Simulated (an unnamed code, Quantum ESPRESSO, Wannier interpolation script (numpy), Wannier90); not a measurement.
# Turning the moments of 2H MoCl2 monolayer, part 2 of 2

Aim: see how the Hall vector of 2H MoCl2 monolayer follows the direction of the moments.

unnamed code; PBE, plane waves, spinors with spin–orbit coupling; Wannier interpolation.

So far. Step 4 (SCF on spinors, the unnamed code): The largest moment ends at 0.37 μB, far under the largest typed one. Step 5 (Topological invariants): The lowest 28 bands and the next ones touch, or come too close for this mesh to tell, so no index of the whole zone is read.

## Step 8: Self-consistent run, the unnamed code

Level of this step: PBE plane-wave DFT on spinors with spin-orbit coupling, norm-conserving fully relativistic potentials (unnamed code).

The moments are set along another axis, and the chain is run anew.

Starting order: parallel moments, majority spin along (1.00, 0.00, 0.00).

input.yaml

```yaml
crystal:
  lattice:
    - [3.1376869375, 0.0, 0.0]
    - [-1.5688434687, 2.717316597, 0.0]
    - [0.0, 0.0, 16.32]
  atoms:
    - { symbol: Mo, position: [0.0, 0.0, 0.5], spin: 2.0, spin_axis: [1.0, 0.0, 0.0] }
    - { symbol: Cl, position: [0.3333333333, 0.6666666667, 0.608893038] }
    - { symbol: Cl, position: [0.3333333333, 0.6666666667, 0.391106962] }
kpoints:
  mp_grid: { grid: [8, 8, 1] }
  band_path:
    path:
      - [0.0, 0.0, 0.0]
      - [0.5, 0.0, 0.0]
      - [0.3333333333, 0.3333333333, 0.0]
      - [0.0, 0.0, 0.0]
    npoints: 15
scf:
  occupations: { method: fermi_dirac, width: 0.05 }
  n_extra_bands: 10
  max_iter: 120
hamiltonian:
  xc: pbe
  pseudopotentials: { kind: nc_fr }
magnetization:
  noncollinear: true
  spin_orbit: true
basis:
  ecutwfc: 870.0
output:
  write_bands: true
  eigenvalues: true
checkpoint:
  write: ck
```

Command:

```sh
$ dft run input.yaml --threads 4 --pin off --max-ram 10240MiB --backend cpu --events-out ev --progress --plain --runs-dir out
```

Numbers of over 12 decimals in the logs are rounded to 6 here.

The log of the run:

```text
[...]
Crystal: 3 atoms, lattice volume = 139.146 Å³
Basis set: ecut = 870 eV, 8089 PW (Γ)
Bands: 38, of which v1, the nominal top of the filled ones, is band 28 counted from 1 (27 counted from 0)
Symmetry: 2 space group operations + 2 with time reversal
[...]
k-points: 21 of 64 (time reversal used)
[...]
k-point 0: bands = [... 24 lower, -0.7162, -0.5252, 1.5221, 1.5222, 1.7711, 1.7716, 2.1247, 2.1256, ... 6 higher]
  k-point 1: bands = [... 24 lower, -0.6295, -0.4276, 1.2926, 1.5046, 1.6492, 1.8766, 2.1024, 2.3199, ... 6 higher]
  k-point 2: bands = [... 24 lower, -0.6622, -0.4423, 1.3756, 1.5981, 2.0682, 2.2792, 2.3787, 2.6191, ... 6 higher]
  k-point 20: bands = [... 24 lower, -0.0080, 0.2401, 1.7029, 1.9434, 2.2736, 2.6119, 3.2655, 3.3125, ... 6 higher]
[key lines of the parts left out:]
SCF converged after 18 iterations
Magnetization: |M| = 0.5548 μB,  M = (+0.5548, -0.0000, -0.0000) μB
Free energy (F): -2805.350506 eV
Fermi energy:    2.223349 eV
```

The job ended after 76 s (4 threads of Arm Neoverse V1, shared host; peak memory 1.5 GiB).

Numbers from this step:

```yaml
fermi_energy: 2.223 eV
magnetization: 0.5548 μB
```

The largest moment ends at 0.37 μB, far under the largest typed one.

## Step 9: The Wannier set

The Wannier step is made anew for this run.

Trial orbitals: Mo 5s, Mo 4d, Cl 3s and Cl 3p (28 spinor functions). The windows are counted from the Fermi energy of the run before: outer to 10.5 eV above it, frozen to 2.2 eV.

input.yaml, the sections that differ from step 8:

```yaml
kpoints:
  mp_grid: { grid: [8, 8, 1] }
checkpoint:
  read: ck
  post_process_only: true
output:
  wannier:
    kmesh: [5, 5, 1]
    projections:
      - { species: Mo, l: s, shell: 5 }
      - { species: Mo, l: d, shell: 4 }
      - { species: Cl, l: s, shell: 3 }
      - { species: Cl, l: p, shell: 3 }
    seedname: w
    disentanglement:
      window: [-16.38, 12.68]
      frozen_window: [-16.38, 4.45]
      conv_tol: 1.0e-07
      mix: 1.0
    minimise: true
    conv_tol: 1.0e-05
    max_iter: 1500
    write_tb: true
    ahc: { kmesh: [20, 20, 1], sigma_tolerance_s_per_cm: 10.0 }
# crystal, scf, hamiltonian, magnetization, basis: as in step 8
```

The log of the run:

```text
[...]
Crystal: 3 atoms, lattice volume = 139.146 Å³
Basis set: ecut = 870 eV, 8089 PW (Γ)
Bands: 38, of which v1, the nominal top of the filled ones, is band 28 counted from 1 (27 counted from 0)
Symmetry: 2 space group operations + 2 with time reversal
[...]
k-points: 21 of 64 (time reversal used)
Projection manifold: j_resolved (fully-relativistic pseudo-atomic orbitals)
[...]
--- Band table (eV; the first three rows and the last of 21) ---
  k-point 0: bands = [... 24 lower, -0.7162, -0.5252, 1.5221, 1.5222, 1.7711, 1.7716, 2.1247, 2.1256, ... 6 higher]
  k-point 1: bands = [... 24 lower, -0.6295, -0.4276, 1.2926, 1.5046, 1.6492, 1.8766, 2.1024, 2.3199, ... 6 higher]
  k-point 2: bands = [... 24 lower, -0.6622, -0.4423, 1.3756, 1.5981, 2.0682, 2.2792, 2.3787, 2.6191, ... 6 higher]
  k-point 20: bands = [... 24 lower, -0.0080, 0.2401, 1.7029, 1.9434, 2.2736, 2.6119, 3.2655, 3.3125, ... 6 higher]
[...]
[key lines of the parts left out:]
Magnetization: |M| = 0.5548 μB,  M = (+0.5548, -0.0000, +0.0000) μB
Free energy (F): -2805.350506 eV
Fermi energy:    2.223349 eV
```

Elapsed: 68 s, on 4 threads; peak memory 1.2 GiB; 4.5 min of CPU time.

Read from the output:

```
gauge-invariant spread      : 27.19 Å²
total spread                : 31.93 Å²
line searches of the spread : 83
subspace iterations         : 36
```

The run warns that some states missed the solver's threshold; the test on the path below shows whether that reached the model.

## Step 10: Sums over the zone

The script again builds its own model from the overlaps and sums it.

berry.in

```
seed = w
model = projections
fermi_energy = 2.22335
temperature = 300
threads = 4
electrons = 20
moments = 0.365 -0.000 0.000  0.036 -0.000 -0.000  0.036 -0.000 0.000
meshes = 60 60 1  130 130 1  195 195 1
reduce_mesh = true
outer_window = -16.38 12.59
frozen_window = -16.38 4.70
subspace_iterations = 15
spread_steps = 150
start = atomic
broadening = 0.1
plane = -0.5 -0.5 -0.0  1 0 0  0 1 0
plane_points = 61
node_window = 0.2
node_mesh = 14
tight_binding_limit = true
bands_file = bands.tsv
path = 0 0 0  0.5 0 0  0.33333333 0.33333333 0  0 0 0
check_window = 1.5
```

Command:

```sh
$ python berry.py berry.in
```

The log of the run:

```text
Wannier interpolation of Berry-phase quantities

 bands 58, functions 28, k-points 25 (5 5 1), neighbours 8
 states in the outer window: 46 to 49; frozen: 26 to 27
 subspace: Omega_I = 27.7629 A^2 after 15 iterations; least singular value of the projections 8.86e-02; spread descent 150 steps; share on the trial orbitals 0.9664
 total spread 32.5472 A^2
   n      centre (A)                     spread (A^2)
   1   -0.0087   -0.0073    8.1600     1.3106
   2    0.0086   -0.0070    8.1600     1.3103
   3   -1.5705    0.9027    8.1600     2.4102
   4    1.5706    0.9028    8.1600     2.4093
   5    0.0000    0.0104    8.1600     1.3259
   6    0.0000    0.0104    8.1600     1.3259
[...]
sums are averaged over 4 operations of the point group (2 with time reversal)
 Fermi level of the model for 20 electrons at 300 K: 2.2045 eV (-19 meV from the typed one)

 bands on the path within 1.5 eV of the Fermi level: miss against the run's own, r.m.s. 10.8 meV, largest 42 meV (721 levels)
 model ready after 5 s

 anomalous Hall conductivity at the Fermi level (S/cm)
   mesh            T = 0: yz          zx          xy    |  T: yz          zx          xy       seconds   points summed
   60   60    1          4.9         0.0         0.0  |         4.2         0.0         0.0       1.5      3600
  130  130    1          4.5         0.0         0.0  |         4.1         0.0         0.0       1.9      4575
  195  195    1          4.7         0.0         0.0  |         4.1         0.0         0.0       4.0     10000
 mesh 60 60 1: spin Hall z:xy x:yz y:zx      39.3     -12.2     -11.4; orbital     966.6    -322.1     509.6; Nernst   0.022   0.000   0.000
 mesh 130 130 1: spin Hall z:xy x:yz y:zx      38.9     -12.2     -12.0; orbital     967.9    -321.9     512.0; Nernst   0.022   0.000   0.000
 mesh 195 195 1: spin Hall z:xy x:yz y:zx      38.6     -12.2     -11.9; orbital     967.8    -322.0     512.1; Nernst   0.022   0.000   0.000
 without the off-diagonal position elements, mesh 130 130 1, at T:         1.6         0.0         0.0
 largest part removed by the averaging on the shifted mesh 60 60 1 (noise of model and mesh): ahc 1, shc 2, ohc 10

 at the Fermi level, T = 300 K: states below 20.000, density of states 3.291 /eV a cell
 anomalous Nernst conductivity yz zx xy (A/(m K)):     0.022     0.000     0.000
 plasma energies xx yy zz (eV):    2.982    2.972    0.000
 spin moment of the model (muB):    0.454    0.000    0.000
 orbital moment about the atoms (muB):  -0.0531   0.0000   0.0000
 spin Hall conductivity ((hbar/e) S/cm); rows current, columns field
   x         0.0        0.0        0.0
             0.0        0.0      -12.2
             0.0       17.5        0.0
   y         0.0        0.0        2.3
             0.0        0.0        0.0
           -11.9        0.0        0.0
   z         0.0       38.6        0.0
           -86.5        0.0        0.0
             0.0        0.0        0.0
 orbital (atom-centred) Hall conductivity ((hbar/e) S/cm); rows current, columns field
   x         0.0        0.0        0.0
             0.0        0.0     -322.0
             0.0     -491.6        0.0
   y         0.0        0.0      323.0
             0.0        0.0        0.0
           512.1        0.0        0.0
   z         0.0      967.8        0.0
         -1021.8        0.0        0.0
             0.0        0.0        0.0
 Berry curvature dipole D_ab:   0.0000   0.0000   0.0087   0.0000   0.0000   0.0000   0.0000   0.0000   0.0000

[...]
curvature map on 61 x 61 points: largest |Omega| x y z (A^2)        1.2        1.7      228.7

 touching points of neighbouring bands within 0.2 eV: 1 found (0 s; the search isn't exhaustive)
    k (fractional)              lower band  E-EF (eV)  Chern number
   0.0084  -0.0042   0.0000       23      -0.079 line or unresolved

 done after 15 s
```

The job ended after 16 s (4 threads; peak memory 0.15 GiB).

The model's spin moment lies too far from the self-consistent one (limit: 5 % plus 0.06 μB), so its sums are not taken as properties.

Numbers from this step:

```yaml
least_singular_value_of_the_projections: 0.08858
miss_along_the_path_near_the_fermi_energy_r_m_s: 0.01082 eV
miss_along_the_path_near_the_fermi_energy_largest: 0.04154 eV
```

## Step 11: Summary of results

```json
{
 "comparison": "none obtained"
}
```

Fewer than two runs gave values that stand (spin along (0.00, 0.00, 1.00): the model's moment is off and spin along (1.00, 0.00, 0.00): the model's moment is off), so the series gives no comparison.

[Logs and program files are shortened in this print: banners, set-up blocks, solver, clock and traceback lines can be left out without a mark of their own.]

[Logs are printed without paths, hosts, clocks, repeated set-up lines and the standing remarks that a program may print on its own settings, such as how far it seeks lower states.]

[Hosts, paths, dates, database ids (printed as entryN), source tags and the programs' standing remarks are cut or masked in the printed files.]

[Where a cell is said to come from a database of computed structures, the database is the Materials Project.]

[Lattice constants of own cells that a recipe calls measured were typed without a cited source.]

[This study's Quantum ESPRESSO runs used version 7.5.]
